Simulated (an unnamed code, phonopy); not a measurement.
# Mg2Ir (hypothetical): free energy at 0 K against volume, fitted and tested on a withheld row

System: Mg2Ir (hypothetical), 2 Mg and 1 Ir in the cell, space group Fm-3m. From the study “Mg2Ir (hypothetical, Fm-3m): phonons against volume”.

Method: DFT PBE, scalar-relativistic, plane waves, PAW (unnamed code). Settings shared by all rows: cutoff 420 eV.

The table, with one value held back:

| volume (Å³/atom) | free energy at 0 K (meV/atom) |
| --- | --- |
| 19.419 | 6.44 |
| 19.719 | 2.29 |
| 20.019 | ? |
| 20.319 | 0.64 |
| 20.62 | 2.83 |
| 21.02 | 8.54 |

Fit the rows given and predict the free energy at 0 K at volume = 20.019 Å³/atom.

**Law.** Energy against volume follows the Birch–Murnaghan form, which is a polynomial in the Eulerian strain: second order (which fixes B′ at 4), a parabola in t = (V/20.319)^(−2/3) − 1. In symbols, E = c0 + c1 t + c2 t², with free energy at 0 K in meV/atom.

**Fit.** Least squares on 5 rows gives c0 = 0.63934, c1 = -124.627 and c2 = 10232.2.

| volume (Å³/atom) | t | computed | fit | computed − fit |
| --- | --- | --- | --- | --- |
| 19.419 | 0.030664 | 6.44 | 6.439 | 0.001 |
| 19.719 | 0.020184 | 2.29 | 2.292 | -0.002 |
| 20.319 | 0 | 0.64 | 0.639 | 0.001 |
| 20.62 | -0.0097555 | 2.83 | 2.829 | 0.001 |
| 21.02 | -0.022358 | 8.54 | 8.541 | -0.001 |

The slope vanishes at t = 0.00609, so the minimum lies at V = 20.319 × (1 + t)^(−3/2) = 20.13 Å³/atom. There B = V d²E/dV² = (4/9)(1 + t)² (d²E/dt²) / V = 73.3 GPa.

**Prediction.** At volume = 20.019 Å³/atom, t = 0.0099657, so the law predicts 0.414 meV/atom. The computed value is 0.41 meV/atom, within one unit of its last digit of the prediction. The row lies between fitted rows, so this is an interpolation. The miss is of the size of the rounding of the printed values.

Measured cost of this study's runs, whether or not they are used above (unnamed code, PBE, Mg2Ir, 3 atoms, cutoff 420 eV), all on 4 threads of Arm Neoverse V2, shared host:

| run | k-mesh | q-mesh | runs | wall time |
| --- | --- | --- | --- | --- |
| SCF | 6×6×6 | – | 1 | 0.37 s |
| cell relaxation | 6×6×6 | – | 1 | 1.1 s |
| cell relaxation | 12×12×12 | – | 3 | 3 to 4.3 s each |
| DFPT phonons | 12×12×12 | 4×4×4 | 6 | 6.8 to 8 min each |
| SCF | 12×12×12 | – | 5 | 0.93 to 1.1 s each |

[Hosts, paths, dates, database ids (printed as entryN), source tags and the programs' standing remarks are cut or masked in the printed files.]

[A step with changed settings may run another functional than the one named; its input shows which.]
